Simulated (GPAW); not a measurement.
Consider CdTe (zinc-blende (ZnTe)1-x(CdTe)x, x = 1, F-43m).

```xyz
16
Lattice="0.0000 6.4810 6.4810 6.4810 0.0000 6.4810 6.4810 6.4810 0.0000" Properties=species:S:1:pos:R:3 pbc="T T T"
Cd    0.0000    0.0000    0.0000
Te    1.6202    1.6202    1.6202
Cd    3.2405    3.2405    0.0000
Te    4.8607    4.8607    1.6202
Cd    3.2405    0.0000    3.2405
Te    4.8608    1.6202    4.8607
Cd    6.4810    3.2405    3.2405
Te    8.1013    4.8607    4.8607
Cd    0.0000    3.2405    3.2405
Te    1.6202    4.8608    4.8608
Cd    3.2405    6.4810    3.2405
Te    4.8607    8.1013    4.8608
Cd    3.2405    3.2405    6.4810
Te    4.8608    4.8608    8.1013
Cd    6.4810    6.4810    6.4810
Te    8.1013    8.1013    8.1013
```

Absorber: atom 2, with 4 Cd at 2.81 Å (tetrahedral). Method: GPAW, LDA, excited-electron core hole (neutral cell), 16-atom cell with 9.2 Å between holes, 3×3×3 k points, dipole transitions, Gaussian full width 9.89 eV.

What does the Te K edge look like?

Main maxima up to 24 eV above the zero (height): 6.8 eV (1.12). A K edge sees empty p states on the absorber. 

The Te K spectrum (energy from the bottom of the conduction band, which holds the excited electron; intensity scaled to a mean of 1 over the first 20 eV):

```csv
E (eV),intensity
-2.0,0.34
-1.5,0.39
-1.0,0.45
-0.5,0.51
0.0,0.57
0.5,0.64
1.0,0.70
1.5,0.76
2.0,0.82
2.5,0.88
3.0,0.93
3.5,0.98
4.0,1.02
4.5,1.05
5.0,1.08
5.5,1.10
6.0,1.11
6.5,1.12
7.0,1.12
7.5,1.11
8.0,1.11
8.5,1.10
9.0,1.08
9.5,1.07
10.0,1.06
10.5,1.04
11.0,1.03
11.5,1.02
12.0,1.01
12.5,1.01
13.0,1.00
13.5,1.00
14.0,1.00
14.5,1.00
15.0,1.00
15.5,1.01
16.0,1.01
16.5,1.01
17.0,1.02
17.5,1.02
18.0,1.02
18.5,1.03
19.0,1.03
19.5,1.03
20.0,1.03
20.5,1.03
21.0,1.02
21.5,1.02
22.0,1.02
22.5,1.02
23.0,1.02
23.5,1.02
24.0,1.02
24.5,1.03
25.0,1.03
25.5,1.03
26.0,1.04
26.5,1.04
27.0,1.04
27.5,1.04
28.0,1.04
28.5,1.03
29.0,1.03
29.5,1.02
```

The script folds with a Gaussian, whereas the core hole's own line is a Lorentzian, so the onset is too steep and the first peak too high. Lifetime broadening is put in by hand, and intensities beyond about 20 eV depend on it and on the partial waves.

Wall times of the underlying runs (GPAW, LDA, CdTe, 16 atoms, cutoff 400 eV), all on 4 MPI ranks of Arm Neoverse V2, shared host:

| run | k-mesh | spectrum's k-mesh | empty bands | core hole | wall time |
| --- | --- | --- | --- | --- | --- |
| SCF | 4×4×4 | – | – | – | 1.9 min |
| core-level spectrum | 3×3×3 | 3×3×3 | 277 | XCH | 4.8 min |

[Banner, clock and machine lines of the logs are left out without a mark of their own.]

[Logs are printed without paths, hosts, clocks, repeated set-up lines and the standing remarks that a program may print on its own settings, such as how far it seeks lower states.]

[Hosts, paths, dates, database ids (printed as entryN), source tags and the programs' standing remarks are cut or masked in the printed files.]

[Lists of maxima count a maximum above −3 eV only where it reaches 4 % of the highest in the window and stands out from its surroundings by 2 % of it (1.5 % where it reaches 55 %); shoulders and weaker maxima are passed over, and of the rest the first, up to two pre-edge ones and the few strongest are named.]
